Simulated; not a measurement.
# Scatterers in a linear In chain, part 2 of 5

Wanted: T(E), conductance and thermopower of the chain with each of a few defects.

DFT PBEsol, plane waves, PAW; relaxation of a chain's period (the session's first sound run).

So far. Step 2 (Relaxation of atoms and period): The cell's length comes to 2.835 Å with no moment.

### 3. The perfect wire

This step: DFT PBEsol, plane waves, PAW; channels and complex bands of a perfect chain.

At the relaxed period the Bloch states of the perfect chain are found at each energy: those that move forward count the open channels, and those that decay describe how a disturbance dies away inside the wire itself. An energy step of 0.035 eV is under the 0.039 eV that the program asks for its thermal average at 300 K.

The input, input.yaml:

```yaml
crystal:
  lattice:
    - [7.5, 0.0, 0.0]
    - [0.0, 7.5, 0.0]
    - [0.0, 0.0, 2.8353380101]
  atoms:
    - { symbol: In, position: [0.5, 0.5, 0.0] }
kpoints:
  mp_grid: { grid: [1, 1, 29] }
scf:
  occupations: { method: fermi_dirac, width: 0.05 }
hamiltonian:
  xc: pbesol
output:
  transmission:
    e_range: [-2, 2]
    de: 0.035
    kmesh: [1, 1]
    reduced_basis: true
    leads: [[0, 0]]
```

Run with:

```sh
$ dft run input.yaml --threads 4 --pin off --max-ram 8192MiB --backend cpu --events-out ev --progress --plain --runs-dir out
```

Numbers of over 12 decimals in the logs are rounded to 6 here.

What it wrote:

```text
[...]
Crystal: 1 atoms, lattice volume = 159.488 Å³
Basis set: ecut = 420 eV, 3145 PW (Γ)
Bands: 11, of which v1, the nominal top of the filled ones, is band 7 counted from 1 (6 counted from 0)
Symmetry: 16 space group operations
[...]
k-points: 15 of 29
[...]
SCF iter   1: F=—  HF=-5523.933956 eV  |F-HF|=—  |Δ(HF+E_count)|=         —  Δρ=1.62e-3  dr2=1.14e-2  ethr=1.77e-3  ⟨swp⟩=5.7  Hψ=1070  notcnv=0
[...]
SCF iter   6: F=-5523.930739 eV  HF=-5523.930739 eV  |F-HF|=6.82e-8  |Δ(HF+E_count)|=   3.12e-6  Δρ=7.80e-6  dr2=7.88e-8  ethr=7.69e-10  ⟨swp⟩=3.1  Hψ=769  notcnv=0
SCF 1 converged in 6 iterations: F = -5523.930739 eV  dr2 = 7.88e-8
[...]
transmission: 4 of 24 steps passed
transmission: 8 of 24 steps passed
[...]
transmission: 24 of 24 steps passed
SCF converged after 6 iterations
Free energy (F): -5523.930739 eV
[...]
Internal energy: -5523.912493 eV  (E = F + TS)
E sigma→0 (E₀):  -5523.921616 eV
Entropy (-TS):   -0.018246 eV (-18.246 meV/atom)
Fermi energy:    -1.223965 eV
[...]
--- Band table (eV; the first three rows and the last of 15) ---
  k-point 0: bands = [... 3 lower, -15.7354, -15.7354, -7.7256, -1.4175, -1.4175, 1.3442, 2.6366, 4.2124]
  k-point 1: bands = [... 3 lower, -15.7407, -15.7407, -7.7041, -1.3912, -1.3912, 1.3659, 2.6584, 4.2335]
  k-point 2: bands = [... 3 lower, -15.7563, -15.7563, -7.6394, -1.3129, -1.3129, 1.4308, 2.7237, 4.2970]
  k-point 14: bands = [... 3 lower, -15.9628, -15.5051, -3.0167, -2.2392, 2.5223, 2.5223, 5.2736, 5.2736]
--- Transmission ---
  basis      : 497 plane waves across, 4 finite elements along
  points     : 1, standing for a mesh of 1 x 1
  filling    : by the input's occupations and mesh, since the crystals that have channels conduct as metals do. If one of these is a semiconductor, that mesh has misplaced its level
  energies   : 115 from -2.000000 to 1.990000 eV about the Fermi level, 0.035000 eV apart; the leads are filled to 0.000000 eV, and channels, transmission and decay are at -0.005000 eV
  crystal 0  : In1, at the sites [0, 0], period 2.8353 Å: whole cells are its period
    offset         : up to 0.0000 Å between an atom of the period and one for which it stands
    filled         : 4.3 meV under the level at which it is neutral
    channels       : 3.000000e0 a spin
    conductance    : 4.1308e14 S/m² at 300 K; may be off by some 0.0 % by where its bands' edges are placed, 0.0 % from the distance to neutral
```

Wall time 9.2 s (4 threads of Intel Xeon Platinum 8259CL at 2.50GHz (Skylake/Cascade Lake), shared host); peak memory 0.49 GiB.

In the SCF lines HF is the Harris–Foulkes energy and dr2 the Hartree energy of the density residual, in eV; the loop may stop once dr2 is under the threshold and the program's other checks hold. Hψ counts applications of the Hamiltonian.

Numbers from this step:

| Property | Result |
| --- | --- |
| energy at zero smearing | -5523.9216 eV |
| channels at the energy nearest the Fermi level, one spin | 3 |
| conductance of the lead as this run defines it | 2.999 G₀ |
| band gap | 0 eV |

Open channels of the lead, one spin against energy, zero at the Fermi level:

energy (eV), open channels of the lead, one spin and a bar:
```
   -2.000       1.00 ##########
   -1.895       1.00 ##########
   -1.790       1.00 ##########
   -1.685       1.00 ##########
   -1.615       1.00 ##########
   -1.510       0.00 
   -1.405       0.00 
   -1.300       0.00 
   -1.195       1.00 ##########
   -1.090       1.00 ##########
   -0.985       1.00 ##########
   -0.915       1.00 ##########
   -0.810       1.00 ##########
   -0.705       1.00 ##########
   -0.600       1.00 ##########
   -0.495       1.00 ##########
   -0.390       1.00 ##########
   -0.285       1.00 ##########
   -0.215       1.00 ##########
   -0.110       3.00 ##############################
   -0.005       3.00 ##############################
    0.100       3.00 ##############################
    0.205       3.00 ##############################
    0.310       3.00 ##############################
    0.415       3.00 ##############################
    0.485       3.00 ##############################
    0.590       3.00 ##############################
    0.695       3.00 ##############################
    0.800       3.00 ##############################
    0.905       3.00 ##############################
    1.010       3.00 ##############################
    1.115       3.00 ##############################
    1.185       3.00 ##############################
    1.290       3.00 ##############################
    1.395       3.00 ##############################
    1.500       3.00 ##############################
    1.605       3.00 ##############################
    1.710       3.00 ##############################
    1.815       3.00 ##############################
    1.885       3.00 ##############################
```

The slowest values at each energy, most degenerate partners merged, listed up to 1.5 1/Å. Table of Im kz of the slowest decaying states by energy, zero at the Fermi level:

| energy (eV) | decay 1 (Å⁻¹) | decay 2 (Å⁻¹) | decay 3 (Å⁻¹) | decay 4 (Å⁻¹) |
| --- | --- | --- | --- | --- |
| -2.0000 | 0.615 | 1.11 | 1.26 | 1.36 |
| -1.7550 | 0.574 | 1.08 | 1.23 | 1.34 |
| -1.5100 | 0.00541 | 0.529 | 1.05 | 1.20 |
| -1.2650 | 0.480 | 1.02 | 1.17 | 1.30 |
| -0.9850 | 0.414 | 0.982 | 1.14 | 1.28 |
| -0.7400 | 0.346 | 0.947 | 1.11 | 1.26 |
| -0.4950 | 0.258 | 0.911 | 1.08 | 1.24 |
| -0.2500 | 0.112 | 0.874 | 1.05 | 1.21 |
| -0.0050 | 0.835 | 1.02 | 1.19 | 1.23 |
| 0.2400 | 0.794 | 0.987 | 1.17 | 1.20 |
| 0.4850 | 0.751 | 0.953 | 1.14 | 1.17 |
| 0.7650 | 0.698 | 0.912 | 1.11 | 1.14 |
| 1.0100 | 0.649 | 0.875 | 1.09 | 1.11 |
| 1.2550 | 0.596 | 0.837 | 1.06 | 1.08 |
| 1.5000 | 0.537 | 0.796 | 1.03 | 1.04 |
| 1.7450 | 0.471 | 0.754 | 1.01 | 1.01 |

By hand: the program gives 4.1308 × 10^14 S/m² over the cell's cross-section of 56.25 Å² = 5.625 × 10^-19 m², so one cell conducts 2.324 × 10^-4 S. Divided by G0 = 2e²/h = 7.748 × 10^-5 S this is 3.00 G0, a resistance of 4.30 kΩ.

At the computed energy nearest the Fermi level there are 3 channels a spin, and the thermal average gives 3.00 G₀.

### 4. Relaxing the junction

This step: DFT PBEsol, plane waves, PAW; relaxation of a junction in a chain, ends held.

System of this step: linear In chain, two In replaced by Au, 3 periods apart. The cell holds 12 atoms: 10 In and 2 Au. Cell: a = 7.500 Å, b = 7.500 Å, c = 33.808 Å, α = 90.0°, β = 90.0°, γ = 90.0°. Regions: held atoms, 8 atoms (7 In and 1 Au); free atoms, 4 atoms (3 In and 1 Au). Vacuum lies along a and b. The structure's axis is c.

4 atoms at the defect are free to relax, while 8 are held, a defect atom among them, so that the ends still repeat as a lead.

The input, input.yaml:

```yaml
crystal:
  lattice:
    - [7.5, 0.0, 0.0]
    - [0.0, 7.5, 0.0]
    - [0.0, 0.0, 33.808056121]
  atoms:
    - { symbol: In, position: [0.5, 0.5, 0.0] }
    - { symbol: In, position: [0.5, 0.5, 0.083865751] }
    - { symbol: In, position: [0.5, 0.5, 0.167731502] }
    - { symbol: In, position: [0.5, 0.5, 0.251597252] }
    - { symbol: In, position: [0.5, 0.5, 0.335463003] }
    - { symbol: Au, position: [0.5, 0.5, 0.417731502] }
    - { symbol: In, position: [0.5, 0.5, 0.5] }
    - { symbol: In, position: [0.5, 0.5, 0.583865751] }
    - { symbol: Au, position: [0.5, 0.5, 0.666134249] }
    - { symbol: In, position: [0.5, 0.5, 0.748402748] }
    - { symbol: In, position: [0.5, 0.5, 0.832268498] }
    - { symbol: In, position: [0.5, 0.5, 0.916134249] }
kpoints:
  mp_grid: { grid: [1, 1, 2] }
scf:
  occupations: { method: fermi_dirac, width: 0.05 }
hamiltonian:
  xc: pbesol
relax:
  constraints: [{ sites: [0, 1, 2, 3, 8, 9, 10, 11] }]
  f_tol: 0.03
  max_steps: 40
```

What it wrote:

```text
Warning: crystal.symmetry: narrowed to the stabiliser of the relax constraints — unitary ops 16 → 8; lowered at sites 4, 5, 8, 9 (the operations that carried what is held of a site onto what its image site leaves free; the constrained walk keeps no symmetry that its constraints do not admit)
[...]
Crystal: 12 atoms, lattice volume = 1901.703 Å³
Basis set: ecut = 420 eV, 37217 PW (Γ), exchange–correlation on 108×108×480 points (8 copies of the dense FFT grid, shifted against one another)
Bands: 101, of which v1, the nominal top of the filled ones, is band 84 counted from 1 (83 counted from 0)
Symmetry: 8 space group operations
k-points: 2
[...]
SCF iter   1: F=—  HF=-81251.978586 eV  |F-HF|=—  |Δ(HF+E_count)|=         —  Δρ=4.08e-3  dr2=1.83e1  ethr=1.77e-3  ⟨swp⟩=6.5  Hψ=739  notcnv=0  defer=2
[...]
SCF iter  11: F=-81251.436933 eV  HF=-81251.436942 eV  |F-HF|=9.07e-6  |Δ(HF+E_count)|=   9.51e-5  Δρ=1.51e-5  dr2=1.56e-5  ethr=1.34e-8  ⟨swp⟩=4.0  Hψ=650  notcnv=0
SCF 1 converged in 11 iterations: F = -81251.436933 eV  dr2 = 1.56e-5
[...]
relax step   1: F+E_penalty+E_count = -81251.43693314 eV  Δ(F+E_penalty+E_count) = +0.000e0 eV  max|allowed force component| = 1.209e0 eV/Å  Δτ_max = 0.0000 Å  (11 SCF iters, dr2 threshold 2.25e-5 eV, accepted)
[...]
SCF iter   8: F=-81251.660621 eV  HF=-81251.660667 eV  |F-HF|=4.63e-5  |Δ(HF+E_count)|=   1.27e-5  Δρ=2.87e-5  dr2=5.75e-5  ethr=5.44e-8  ⟨swp⟩=3.0  Hψ=681  notcnv=0
SCF 2 converged in 8 iterations: F = -81251.660621 eV  dr2 = 5.75e-5
[...]
relax step   2: F+E_penalty+E_count = -81251.66062071 eV  Δ(F+E_penalty+E_count) = -2.237e-1 eV  max|allowed force component| = 2.425e-1 eV/Å  Δτ_max = 0.1361 Å  (8 SCF iters, dr2 threshold 9.13e-5 eV, accepted)
SCF iter   1: F=—  HF=-81251.668299 eV  |F-HF|=—  |Δ(HF+E_count)|=         —  Δρ=4.76e-4  dr2=1.24e-1  ethr=8.05e-4  ⟨swp⟩=2.5  Hψ=315  notcnv=0  defer=3
[...]
SCF iter   9: F=-81251.666002 eV  HF=-81251.666002 eV  |F-HF|=6.85e-7  |Δ(HF+E_count)|=   4.07e-7  Δρ=3.62e-6  dr2=9.35e-7  ethr=2.19e-9  ⟨swp⟩=4.0  Hψ=612  notcnv=0
SCF 3 converged in 9 iterations: F = -81251.666002 eV  dr2 = 9.35e-7
relax step   3: F+E_penalty+E_count = -81251.66600175 eV  Δ(F+E_penalty+E_count) = -5.381e-3 eV  max|allowed force component| = 1.774e-2 eV/Å  Δτ_max = 0.0392 Å  (9 SCF iters, dr2 threshold 3.67e-6 eV, accepted)
[...]
SCF iter   5: F=-81251.666002 eV  HF=-81251.666002 eV  |F-HF|=2.75e-8  |Δ(HF+E_count)|=   2.62e-8  Δρ=6.67e-7  dr2=3.32e-8  ethr=5.95e-11  ⟨swp⟩=5.0  Hψ=615  notcnv=0
SCF 4 converged in 5 iterations: F = -81251.666002 eV  dr2 = 3.32e-8
relax step   4: F+E_penalty+E_count = -81251.66600225 eV  Δ(F+E_penalty+E_count) = -5.045e-7 eV  max|allowed force component| = 1.782e-2 eV/Å  Δτ_max = 0.0000 Å  (5 SCF iters, accepted)
SCF converged after 5 iterations
Free energy (F): -81251.666002 eV
[...]
Internal energy: -81251.382502 eV  (E = F + TS)
E sigma→0 (E₀):  -81251.524252 eV
Entropy (-TS):   -0.283500 eV (-23.625 meV/atom)
Fermi energy:    -1.074486 eV
[...]
--- Forces (eV/Å), atoms counted from 1 ---
  atom   1  In     0.00000000     0.00000000    -0.09649585
  atom   2  In     0.00000000     0.00000000     0.03707250
  atom   3  In     0.00000000     0.00000000     0.00922841
  atom   4  In     0.00000000     0.00000000     0.20554337
  atom   5  In    -0.00000000     0.00000000    -0.00979103
  atom   6  Au    -0.00000000     0.00000000    -0.00197493
  atom   7  In     0.00000000     0.00000000     0.00131179
  atom   8  In     0.00000000     0.00000000    -0.01781719
  atom   9  Au     0.00000000     0.00000000     0.52972752
  atom  10  In     0.00000000     0.00000000    -0.78585075
  atom  11  In    -0.00000000     0.00000000     0.26594009
  atom  12  In    -0.00000000     0.00000000    -0.13697731
  max |Σ_I F_I| component: 8.34e-5 eV/Å
--- Relaxed structure (4 steps of the walk, 4 accepted, 0 SCFs on fresh bases) ---
  F+E_penalty+E_count = -81251.66600225 eV   max|allowed force component| = 1.782e-2 eV/Å
  atoms:
    - { symbol: In, position: [0.5, 0.5, -8.333336162328712e-11] }
    - { symbol: In, position: [0.5, 0.5, 0.083866] }
    - { symbol: In, position: [0.5, 0.5, 0.167732] }
    - { symbol: In, position: [0.5, 0.5, 0.251597] }
    - { symbol: In, position: [0.5, 0.5, 0.339895] }
    - { symbol: Au, position: [0.5, 0.5, 0.418225] }
    - { symbol: In, position: [0.5, 0.5, 0.496782] }
    - { symbol: In, position: [0.5, 0.5, 0.588560] }
    - { symbol: Au, position: [0.5, 0.5, 0.666134] }
    - { symbol: In, position: [0.5, 0.5, 0.748403] }
    - { symbol: In, position: [0.5, 0.5, 0.832268] }
    - { symbol: In, position: [0.5, 0.5, 0.916134] }
```

It took 33 s on 4 threads; peak memory 2.5 GiB.

Relaxation path:

| step | energy less that of the first step (eV) | largest force component (eV/Å) |
| --- | --- | --- |
| 1 | 0.0000 | 1.2087 |
| 2 | -0.2237 | 0.2425 |
| 3 | -0.2291 | 0.0177 |
| 4 | -0.2291 | 0.0178 |

The atoms that moved most (Å):

| atom | dx | dy | dz | length |
| --- | --- | --- | --- | --- |
| In8 | 0.000 | 0.000 | 0.159 | 0.159 |
| In5 | 0.000 | 0.000 | 0.150 | 0.150 |
| In7 | 0.000 | 0.000 | -0.109 | 0.109 |
| Au6 | 0.000 | 0.000 | 0.017 | 0.017 |

This step gave:

| Property | Result |
| --- | --- |
| energy at zero smearing | -81251.5243 eV |

The largest force component on a free atom ends at 0.018 eV/Å, under the limit of 0.03. The first Au ends nearest to In at 2.65 Å and In at 2.66 Å.

[end of part 2 of 5]

[Logs are printed without paths, hosts, clocks, repeated set-up lines and the standing remarks that a program may print on its own settings, such as how far it seeks lower states.]

[Hosts, paths, dates, database ids (printed as entryN), source tags and the programs' standing remarks are cut or masked in the printed files.]
